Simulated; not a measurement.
# 1T-IrS2 bilayer (AB) in a perpendicular field, part 3 of 4

What dipole does a perpendicular field induce in the 1T-IrS2 bilayer (AB)? A positive field points along +c.

Plane-wave DFT, PBE-D3(BJ), built-in PAW (the session's first sound run).

So far. Step 8 (Single point, field -0.25 V/Å): The dipole is -0.143 e·Å.

### Step 9. Response, atoms held

This step: plane-wave DFT, PBE-D3(BJ), built-in PAW; response to a field along the normal, atoms held.

The dipoles give the slope, and the difference of two potentials shows where the field is screened.

This step gave:

```yaml
equivalent_conductor_thickness_p_eps_0ae: 9.718 Å
distance_between_the_outer_atoms: 7.636 Å
```

Dipole of the cell against applied field:

```tsv
applied field (V/Å)	dipole of the cell (e·Å)
-0.250	-0.143
-0.030	-0.0172
0.000	1.5e-7
0.030	0.0172
0.150	0.0861
0.250	0.143
```

Local field over the applied field, running mean. From the potentials at -0.03 and 0.03 V/Å; running mean over 2.5 Å. Table of local field over applied field by z:

z (Å), local field over applied field and a bar from the least value:
```
      4.5      0.999 ##############################
      5.0      0.997 ##############################
      5.5      0.990 ##############################
      6.0      0.971 #############################
      6.5      0.924 ############################
      7.0      0.822 #########################
      7.5      0.664 ####################
      8.0      0.491 ###############
      8.5      0.316 ##########
      9.0      0.167 #####
      9.5      0.069 ##
     10.0      0.030 #
     10.5      0.008 #
     11.0     -0.002 
     11.5     -0.006 
     12.0     -0.007 
     12.5     -0.011 
     13.0     -0.012 
     13.5     -0.008 
     14.0     -0.007 
     14.5     -0.004 
     15.0      0.004 
     15.5      0.023 #
     16.0      0.054 ##
     16.5      0.134 ####
     17.0      0.272 ########
     17.5      0.443 #############
     18.0      0.617 ###################
     18.5      0.783 ########################
     19.0      0.902 ###########################
     19.5      0.962 #############################
     20.0      0.987 ##############################
     20.5      0.995 ##############################
     21.0      0.999 ##############################
     21.5      1.000 ##############################
```

The induced electron density oscillates, so the rows of the table below give means over windows of 0.5 Å about each position, cut where the curve ends. Its maxima inside the range that stand out by 2 % of the span (Å: e/Å³ per V/Å): 8.12: 0.00379, 9.40: 0.00104, 10.25: 5.5e-4, 11.39: 2.8e-4, 13.39: 1.5e-4, 14.95: 2.2e-4, 15.81: 2.8e-4, 16.66: -3.1e-4. Its minima: 8.97: 3.1e-4, 9.83: -2.8e-4, 10.68: -2.2e-4, 12.25: -1.5e-4, 14.24: -2.8e-4, 15.38: -5.5e-4, 16.24: -0.00104, 17.52: -0.00379.

Electrons, planar mean, per unit field. The induced electron density by z; means over each step:

z (Å), induced electron density (e/Å³ per V/Å) and a bar from the least value:
```
      4.5    0.00000 ###############
      5.0    0.00001 ###############
      5.5    0.00005 ###############
      6.0    0.00014 ################
      6.5    0.00039 #################
      7.0    0.00101 ###################
      7.5    0.00232 #########################
      8.0    0.00358 ##############################
      8.5    0.00219 ########################
      9.0    0.00055 #################
      9.5    0.00068 ##################
     10.0    0.00007 ###############
     10.5    0.00003 ###############
     11.0    0.00001 ###############
     11.5    0.00021 ################
     12.0   -0.00007 ###############
     12.5   -0.00009 ###############
     13.0    0.00005 ###############
     13.5    0.00012 ###############
     14.0   -0.00016 ##############
     14.5   -0.00011 ##############
     15.0    0.00010 ###############
     15.5   -0.00020 ##############
     16.0   -0.00038 #############
     16.5   -0.00066 ############
     17.0   -0.00147 #########
     17.5   -0.00355 
     18.0   -0.00276 ###
     18.5   -0.00129 #########
     19.0   -0.00051 #############
     19.5   -0.00018 ##############
     20.0   -0.00006 ###############
     20.5   -0.00002 ###############
     21.0   -0.00001 ###############
     21.5    0.00000 ###############
```

By hand: between -0.03 and 0.03 V/Å the dipole changes by 0.03443 e·Å, a slope of 0.5739 e·Å²/V. A perfect conductor of thickness t has p = ε₀AEt, so t = 180.95 × 0.5739 / 10.686 = 9.72 Å (e/ε₀ = 180.95 V·Å, A in Å²).

The induced dipole is that of a conductor 9.72 Å thick.

### Step 10. Field on, atoms free, field 0.1 V/Å

This step: plane-wave DFT, PBE-D3(BJ), built-in PAW.

Now the atoms may follow the field. A weak field makes forces of meV/Å to tens of meV/Å, so the force tolerance is set well below the usual one.

The input, input.yaml:

```yaml
crystal:
  lattice:
    - [3.5127190424, 0.0, 0.0]
    - [-1.7563595212, 3.0421039271, 0.0]
    - [0.0, 0.0, 25.636147936]
  atoms:
    - { symbol: S, position: [0.6666666667, 0.3333333333, 0.3510667836] }
    - { symbol: Ir, position: [0.0, 0.0, 0.3986965029] }
    - { symbol: S, position: [0.3333333333, 0.6666666667, 0.4464687914] }
    - { symbol: S, position: [0.0, 0.0, 0.5535312086] }
    - { symbol: Ir, position: [0.3333333333, 0.6666666667, 0.6013034971] }
    - { symbol: S, position: [0.6666666667, 0.3333333333, 0.6489332164] }
kpoints:
  mp_grid: { grid: [12, 12, 1] }
hamiltonian:
  xc: pbe
  dispersion: d3bj
scf:
  occupations: { method: fermi_dirac, width: 0.05 }
  convergence: { dr2_threshold: 1.0e-10 }
efield:
  axis: 3
  dipole_correction: true
  ramp_position: 0.97
  ramp_width: 0.06
  amplitude: 0.1
relax:
  f_tol: 0.001
  max_steps: 60
output:
  write_potential: true
  write_density: true
  volumetric_format: npy
```

Started as:

```console
> dft run input.yaml --threads 4 --pin off --max-ram 6144MiB --backend cpu --events-out ev --progress --plain --runs-dir out
```

Numbers of over 12 decimals in the logs are rounded to 6 here.

What it wrote:

```text
[...]
Crystal: 6 atoms, lattice volume = 273.949 Å³
Basis set: ecut = 420 eV, 5347 PW (Γ), exchange–correlation on 48×48×360 points (8 copies of the dense FFT grid, shifted against one another)
Bands: 35, of which v1, the nominal top of the filled ones, is band 29 counted from 1 (28 counted from 0)
Symmetry: 6 space group operations
k-points: 19 of 144 (time reversal used)
[...]
SCF iter  12: F=-27482.246927 eV  HF=-27482.246927 eV  |F-HF|=3.49e-10  |Δ(HF+E_count)|=   1.20e-9  Δρ=7.55e-8  dr2=4.99e-11  ethr=1.00e-12  p=0.057 e·Å  D=3.79e-2 V/Å  ΔV_dip=-0.97 eV  dr2_dipole=1.71e-13  V_vac-E_F(+/−)=6.46/5.12 eV  ⟨swp⟩=8.0  Hψ=3991  notcnv=0
SCF 1 converged in 12 iterations: F = -27482.246927 eV  dr2 = 4.99e-11
[...]
relax step   1: F+E_penalty+E_count = -27482.24692692 eV  Δ(F+E_penalty+E_count) = +0.000e0 eV  max|allowed force component| = 1.859e-2 eV/Å  Δτ_max = 0.0000 Å  (12 SCF iters, accepted)
[...]
SCF iter   8: F=-27482.246951 eV  HF=-27482.246951 eV  |F-HF|=5.64e-10  |Δ(HF+E_count)|=   2.25e-9  Δρ=1.01e-7  dr2=5.34e-11  ethr=1.00e-12  p=0.058 e·Å  D=3.81e-2 V/Å  ΔV_dip=-0.98 eV  dr2_dipole=1.61e-12  V_vac-E_F(+/−)=6.46/5.12 eV  ⟨swp⟩=7.4  Hψ=3768  notcnv=0
SCF 2 converged in 8 iterations: F = -27482.246951 eV  dr2 = 5.34e-11
relax step   2: F+E_penalty+E_count = -27482.24695059 eV  Δ(F+E_penalty+E_count) = -2.367e-5 eV  max|allowed force component| = 1.500e-2 eV/Å  Δτ_max = 0.0022 Å  (8 SCF iters, accepted)
SCF iter   1: F=—  HF=-27482.247040 eV  |F-HF|=—  |Δ(HF+E_count)|=         —  Δρ=2.24e-4  dr2=4.05e-4  ethr=5.88e-7  p=0.058 e·Å  D=3.81e-2 V/Å  ΔV_dip=-0.98 eV  dr2_dipole=1.89e-4  V_vac-E_F(+/−)=6.46/5.12 eV  ⟨swp⟩=2.1  Hψ=1377  notcnv=0  defer=19
[...]
SCF iter   9: F=-27482.246998 eV  HF=-27482.246998 eV  |F-HF|=1.93e-10  |Δ(HF+E_count)|=  6.58e-10  Δρ=6.24e-8  dr2=1.64e-11  ethr=1.00e-12  p=0.059 e·Å  D=3.87e-2 V/Å  ΔV_dip=-0.99 eV  dr2_dipole=1.13e-13  V_vac-E_F(+/−)=6.45/5.13 eV  ⟨swp⟩=7.1  Hψ=3756  notcnv=0
SCF 3 converged in 9 iterations: F = -27482.246998 eV  dr2 = 1.64e-11
relax step   3: F+E_penalty+E_count = -27482.24699827 eV  Δ(F+E_penalty+E_count) = -4.767e-5 eV  max|allowed force component| = 5.270e-3 eV/Å  Δτ_max = 0.0018 Å  (9 SCF iters, accepted)
[...]
relax step   4: F+E_penalty+E_count = -27482.24700535 eV  Δ(F+E_penalty+E_count) = -7.082e-6 eV  max|allowed force component| = 2.336e-3 eV/Å  Δτ_max = 0.0020 Å  (8 SCF iters, accepted)
[...]
relax step   5: F+E_penalty+E_count = -27482.24700566 eV  Δ(F+E_penalty+E_count) = -3.109e-7 eV  max|allowed force component| = 1.343e-3 eV/Å  Δτ_max = 0.0003 Å  (6 SCF iters, accepted)
SCF iter   1: F=—  HF=-27482.247109 eV  |F-HF|=—  |Δ(HF+E_count)|=         —  Δρ=1.29e-5  dr2=1.27e-7  ethr=3.32e-9  p=0.059 e·Å  D=3.90e-2 V/Å  ΔV_dip=-1.00 eV  dr2_dipole=1.61e-8  V_vac-E_F(+/−)=6.45/5.13 eV  ⟨swp⟩=2.1  Hψ=1370  notcnv=0  defer=19
[...]
SCF iter   6: F=-27482.247006 eV  HF=-27482.247006 eV  |F-HF|=2.84e-10  |Δ(HF+E_count)|=  8.73e-10  Δρ=5.10e-8  dr2=1.83e-11  ethr=1.00e-12  p=0.059 e·Å  D=3.90e-2 V/Å  ΔV_dip=-1.00 eV  dr2_dipole=2.15e-12  V_vac-E_F(+/−)=6.45/5.13 eV  ⟨swp⟩=7.0  Hψ=3609  notcnv=0
SCF 6 converged in 6 iterations: F = -27482.247006 eV  dr2 = 1.83e-11
relax step   6: F+E_penalty+E_count = -27482.24700582 eV  Δ(F+E_penalty+E_count) = -1.640e-7 eV  max|allowed force component| = 2.784e-5 eV/Å  Δτ_max = 0.0002 Å  (6 SCF iters, accepted)
[...]
the band table was solved once a step of the walk had ended and its energy, with any forces and stress, was formed, with the checks that follow a solve (3515 applications of the Hamiltonian). They found nothing against the state; the energy, forces and stress were not computed again (output.eigenvalues in the input reference)
SCF converged after 6 iterations
Free energy (F): -27482.247006 eV
[...]
Internal energy: -27482.189041 eV  (E = F + TS)
E sigma→0 (E₀):  -27482.218023 eV
Entropy (-TS):   -0.057965 eV (-9.661 meV/atom)
Fermi energy:    0.697779 eV
Dipole field:    D = 0.038952 V/Å  (p = 0.058971 e·Å, saw-weighted, corrected)
Work function:   not extracted (applied field tilts the vacuum); planar V_es + V_field profile in the machine report
[...]
--- Forces (eV/Å), atoms counted from 1 ---
  atom   1  S      0.00000000     0.00000000    -0.00000347
  atom   2  Ir    -0.00000000    -0.00000000     0.00002801
  atom   3  S     -0.00000000    -0.00000000    -0.00000993
  atom   4  S      0.00000000     0.00000000     0.00002095
  atom   5  Ir     0.00000000     0.00000000    -0.00002558
  atom   6  S     -0.00000000    -0.00000000    -0.00000898
  max |Σ_I F_I| component: 9.91e-7 eV/Å
--- Band table (eV; the first three rows and the last of 19) ---
  k-point 0: bands = [... 25 lower, -0.0045, 0.1252, 0.1252, 0.3165, 0.6815, 4.2925, 4.2925, 4.4153, ... 2 higher]
  k-point 1: bands = [... 25 lower, 0.1461, 0.1769, 0.2812, 0.6858, 1.0521, 3.7984, 3.9823, 4.1321, ... 2 higher]
  k-point 2: bands = [... 25 lower, 0.3156, 0.3815, 0.5227, 0.8910, 1.2963, 3.0834, 3.3354, 3.8535, ... 2 higher]
  k-point 18: bands = [... 25 lower, -1.1376, 0.4852, 0.5086, 0.5288, 0.5512, 2.8456, 3.3078, 3.3342, ... 2 higher]
--- Relaxed structure (6 steps of the walk, 6 accepted, 0 SCFs on fresh bases) ---
  F+E_penalty+E_count = -27482.24700582 eV   max|allowed force component| = 2.784e-5 eV/Å
  atoms:
    - { symbol: S, position: [0.666667, 0.333333, 0.350996] }
    - { symbol: Ir, position: [0, 0, 0.398797] }
    - { symbol: S, position: [0.333333, 0.666667, 0.446404] }
    - { symbol: S, position: [0, 0, 0.553490] }
    - { symbol: Ir, position: [0.333333, 0.666667, 0.601434] }
    - { symbol: S, position: [0.666667, 0.333333, 0.648880] }
```

Wall time 45 s (4 threads of Arm Neoverse N1, shared host); peak memory 0.57 GiB.

Hardly anything moved in the relaxation; the energy changed by under 0.2 meV an atom.

Numbers from this step:

```
energy at zero smearing : -27482.2180 eV
dipole along the normal : 0.05897 e·Å
```

The relaxation took 6 steps and lowered the energy by 7.9e-5 eV; the largest force on the free atoms ends at 2.8e-5 eV/Å.

The dipole is 0.0590 e·Å.

### Step 11. Field on, atoms free, field -0.1 V/Å

The opposite sign, again from the field-free geometry; the difference of the two cancels what relaxes without a field.

Edit input.yaml of step 10 so:

```diff
@@ -25,3 +25,3 @@
   ramp_width: 0.06
-  amplitude: 0.1
+  amplitude: -0.1
 relax:
```

What it wrote:

```text
[...]
Crystal: 6 atoms, lattice volume = 273.949 Å³
Basis set: ecut = 420 eV, 5347 PW (Γ), exchange–correlation on 48×48×360 points (8 copies of the dense FFT grid, shifted against one another)
Bands: 35, of which v1, the nominal top of the filled ones, is band 29 counted from 1 (28 counted from 0)
Symmetry: 6 space group operations
k-points: 19 of 144 (time reversal used)
[...]
F+E_penalty+E_count = -27482.24700582 eV   max|allowed force component| = 2.784e-5 eV/Å
  atoms:
    - { symbol: S, position: [0.666667, 0.333333, 0.351120] }
    - { symbol: Ir, position: [0, 0, 0.398566] }
    - { symbol: S, position: [0.333333, 0.666667, 0.446510] }
    - { symbol: S, position: [0, 0, 0.553596] }
    - { symbol: Ir, position: [0.333333, 0.666667, 0.601203] }
    - { symbol: S, position: [0.666667, 0.333333, 0.649004] }
[key lines of the parts left out:]
SCF converged after 6 iterations
Free energy (F): -27482.247006 eV
Fermi energy:    0.697779 eV
Dipole field:    D = -0.038952 V/Å  (p = -0.058971 e·Å, saw-weighted, corrected)
```

Run time: 51 s. Hardware: 4 threads; peak memory 0.57 GiB; 2.7 min of CPU time.

Hardly anything moved in the relaxation; the energy changed by under 0.2 meV an atom.

Numbers from this step:

```
dipole along the normal : -0.05897 e·Å
```

The relaxation took 6 steps and lowered the energy by 7.9e-5 eV; the largest force on the free atoms ends at 2.8e-5 eV/Å.

The dipole is -0.0590 e·Å.

### Step 12. Response, atoms relaxed

This step: plane-wave DFT, PBE-D3(BJ), built-in PAW; response to a field along the normal, atoms relaxed.

The same analysis on the two relaxed runs holds the ionic part too; their mesh is coarser, so small differences from the held value can come from that.

This step gave:

| Property | Result |
| --- | --- |
| equivalent conductor thickness p/(ε₀AE) | 9.986 Å |
| distance between the outer atoms | 7.637 Å |

Dipole of the cell against applied field:

```tsv
applied field (V/Å)	dipole of the cell (e·Å)
-0.1000	-0.0590
0.1000	0.0590
```

Local field over the applied field, running mean. From the potentials at -0.1 and 0.1 V/Å; running mean over 2.5 Å. Table of local field over applied field by z:

```tsv
z (Å)	local field over applied field
4.5	0.999
5.0	0.996
5.5	0.989
6.0	0.966
6.5	0.901
7.0	0.733
7.5	0.624
8.0	0.621
8.5	0.567
9.0	0.123
9.5	-0.193
10.0	-0.120
10.5	-0.170
11.0	-0.263
11.5	0.00751
12.0	0.267
12.5	0.0917
13.0	0.0627
13.5	0.259
14.0	0.0945
14.5	-0.210
15.0	-0.227
15.5	-0.102
16.0	-0.204
16.5	0.01000
17.0	0.454
17.5	0.655
18.0	0.609
18.5	0.682
19.0	0.869
19.5	0.955
20.0	0.985
20.5	0.995
21.0	0.998
21.5	1.000
```

The induced electron density oscillates, so the rows of the table below give means over windows of 2.42 Å about each position, cut where the curve ends. Its maxima inside the range that stand out by 2 % of the span (Å: e/Å³ per V/Å): 8.3: 0.00967, 10.7: 0.0600, 13.5: 0.00562, 15.8: 0.0604. Its minima: 9.8: -0.0604, 12.1: -0.00562, 15.0: -0.0600, 17.4: -0.00967.

Electrons, planar mean, per unit field. The induced electron density by z; means over each step:

z (Å), induced electron density (e/Å³ per V/Å) and a bar from the least value:
```
     5.34     0.0001 ###############
     7.76     0.0033 ##############################
    10.18    -0.0003 #############
    12.60     0.0008 ##################
    15.02    -0.0030 
    17.44    -0.0006 ###########
    19.86    -0.0002 #############
```

The induced dipole is that of a conductor 9.99 Å thick.

### Step 13. Same geometry, cutoff 420 eV, functional LDA

This step: plane-wave DFT, LDA, built-in PAW.

The geometry is kept and the functional is LDA; other changes against the main runs: SCF threshold 1.0e-10 → 1.0e-09 eV, k-mesh 18×18×1 → 6×6×1 and no dispersion term, which doesn't act on the electrons.

Edit input.yaml of step 11 so:

```diff
@@ -13,9 +13,8 @@
 kpoints:
-  mp_grid: { grid: [12, 12, 1] }
+  mp_grid: { grid: [6, 6, 1] }
 hamiltonian:
-  xc: pbe
-  dispersion: d3bj
+  xc: lda
 scf:
   occupations: { method: fermi_dirac, width: 0.05 }
-  convergence: { dr2_threshold: 1.0e-10 }
+  convergence: { dr2_threshold: 1.0e-09 }
 efield:
@@ -25,6 +24,3 @@
   ramp_width: 0.06
-  amplitude: -0.1
-relax:
-  f_tol: 0.001
-  max_steps: 60
+  amplitude: 0.1
 output:
```

What it wrote:

```text
[...]
Crystal: 6 atoms, lattice volume = 273.949 Å³
Basis set: ecut = 420 eV, 5347 PW (Γ)
Bands: 35, of which v1, the nominal top of the filled ones, is band 29 counted from 1 (28 counted from 0)
Symmetry: 6 space group operations
k-points: 7 of 36 (time reversal used)
[...]
SCF iter  13: F=-26806.360666 eV  HF=-26806.360666 eV  |F-HF|=0.00e0  |Δ(HF+E_count)|=  2.36e-10  Δρ=1.20e-7  dr2=8.33e-11  ethr=1.72e-12  p=0.058 e·Å  D=3.81e-2 V/Å  ΔV_dip=-0.98 eV  dr2_dipole=6.23e-14  V_vac-E_F(+/−)=6.69/5.34 eV  ⟨swp⟩=10.6  Hψ=682  notcnv=0
SCF 1 converged in 13 iterations: F = -26806.360666 eV  dr2 = 8.33e-11
[...]
SCF converged after 13 iterations
Free energy (F): -26806.360666 eV
[...]
Internal energy: -26806.284442 eV  (E = F + TS)
E sigma→0 (E₀):  -26806.322554 eV
Entropy (-TS):   -0.076225 eV (-12.704 meV/atom)
Fermi energy:    0.458117 eV
Dipole field:    D = 0.038083 V/Å  (p = 0.057656 e·Å, saw-weighted, corrected)
Work function:   not extracted (applied field tilts the vacuum); planar V_es + V_field profile in the machine report
[...]
--- Band table (eV; the first three rows and the last of 7) ---
  k-point 0: bands = [... 25 lower, -0.2077, -0.0698, -0.0698, 0.0836, 0.4655, 4.0482, 4.0482, 4.1724, ... 2 higher]
  k-point 1: bands = [... 25 lower, 0.1061, 0.1766, 0.3207, 0.6665, 1.0895, 2.7819, 3.0487, 3.5981, ... 2 higher]
  k-point 2: bands = [... 25 lower, -0.5780, -0.1192, -0.0016, 0.2222, 0.4765, 2.8865, 3.3998, 3.5288, ... 2 higher]
  k-point 6: bands = [... 25 lower, -1.3832, 0.2696, 0.3036, 0.3066, 0.3363, 2.5180, 3.0120, 3.0206, ... 2 higher]
```

The job ended after 7.4 s (4 threads; peak memory 0.5 GiB; 19 s of CPU time).

Numbers from this step:

* energy at zero smearing: -26806.3226 eV
* dipole along the normal: 0.05766 e·Å

The dipole is 0.0577 e·Å.

### Step 14. Same geometry, cutoff 420 eV, functional LDA (run 2)

The same run in the opposite field.

Edit input.yaml of step 13 so:

```diff
@@ -24,3 +24,3 @@
   ramp_width: 0.06
-  amplitude: 0.1
+  amplitude: -0.1
 output:
```

What it wrote:

```text
[...]
Crystal: 6 atoms, lattice volume = 273.949 Å³
Basis set: ecut = 420 eV, 5347 PW (Γ)
Bands: 35, of which v1, the nominal top of the filled ones, is band 29 counted from 1 (28 counted from 0)
Symmetry: 6 space group operations
k-points: 7 of 36 (time reversal used)
[...]
k-point 0: bands = [... 25 lower, -0.2077, -0.0698, -0.0698, 0.0836, 0.4655, 4.0482, 4.0482, 4.1724, ... 2 higher]
  k-point 1: bands = [... 25 lower, 0.1061, 0.1766, 0.3207, 0.6665, 1.0895, 2.7819, 3.0487, 3.5981, ... 2 higher]
  k-point 2: bands = [... 25 lower, -0.5780, -0.1192, -0.0016, 0.2222, 0.4765, 2.8865, 3.3998, 3.5288, ... 2 higher]
  k-point 6: bands = [... 25 lower, -1.3832, 0.2696, 0.3036, 0.3066, 0.3363, 2.5180, 3.0120, 3.0206, ... 2 higher]
[key lines of the parts left out:]
SCF converged after 13 iterations
Free energy (F): -26806.360666 eV
Fermi energy:    0.458116 eV
Dipole field:    D = -0.038083 V/Å  (p = -0.057655 e·Å, saw-weighted, corrected)
```

It took 6.3 s on 4 threads; peak memory 0.5 GiB.

The dipole is -0.0577 e·Å.

### Step 15. Response at this level

This step: plane-wave DFT, LDA, built-in PAW; response to a field along the normal, atoms held.

The two signs of the field give the slope at this level.

Numbers from this step:

* equivalent conductor thickness p/(ε₀AE): 9.763 Å
* distance between the outer atoms: 7.636 Å

The induced dipole is that of a conductor 9.76 Å thick.

### Step 16. Same geometry, cutoff 420 eV, functional PBE

This step: plane-wave DFT, PBE, built-in PAW.

The geometry is kept and the functional is PBE; other changes against the main runs: SCF threshold 1.0e-10 → 1.0e-09 eV, k-mesh 18×18×1 → 6×6×1 and no dispersion term, which doesn't act on the electrons.

Edit input.yaml of step 14 so:

```diff
@@ -15,3 +15,3 @@
 hamiltonian:
-  xc: lda
+  xc: pbe
 scf:
@@ -24,3 +24,3 @@
   ramp_width: 0.06
-  amplitude: -0.1
+  amplitude: 0.1
 output:
```

What it wrote:

```text
[...]
Crystal: 6 atoms, lattice volume = 273.949 Å³
Basis set: ecut = 420 eV, 5347 PW (Γ)
Bands: 35, of which v1, the nominal top of the filled ones, is band 29 counted from 1 (28 counted from 0)
Symmetry: 6 space group operations
k-points: 7 of 36 (time reversal used)
[...]
k-point 0: bands = [... 25 lower, -0.0056, 0.1269, 0.1269, 0.3166, 0.6859, 4.2951, 4.2951, 4.4179, ... 2 higher]
  k-point 1: bands = [... 25 lower, 0.3155, 0.3837, 0.5247, 0.8910, 1.2990, 3.0853, 3.3376, 3.8558, ... 2 higher]
  k-point 2: bands = [... 25 lower, -0.3569, 0.1021, 0.2159, 0.4525, 0.6972, 3.2002, 3.6905, 3.7880, ... 2 higher]
  k-point 6: bands = [... 25 lower, -1.1399, 0.4871, 0.5206, 0.5237, 0.5508, 2.8484, 3.3176, 3.3258, ... 2 higher]
[key lines of the parts left out:]
SCF converged after 11 iterations
Free energy (F): -27480.213664 eV
Fermi energy:    0.676943 eV
Dipole field:    D = 0.038008 V/Å  (p = 0.057542 e·Å, saw-weighted, corrected)
```

Elapsed: 5.8 s, on 4 threads; peak memory 0.51 GiB; 18 s of CPU time.

The dipole is 0.0575 e·Å.

(Continued in part 4 of 4.)

[Logs are printed without paths, hosts, clocks, repeated set-up lines and the standing remarks that a program may print on its own settings, such as how far it seeks lower states.]

[Hosts, paths, dates, database ids (printed as entryN), source tags and the programs' standing remarks are cut or masked in the printed files.]

[Maps of the electrostatic potential energy from the program leave out the sawtooth potential of an applied field or a dipole correction, so their vacuum need not be flat; planar profiles and work functions include it.]
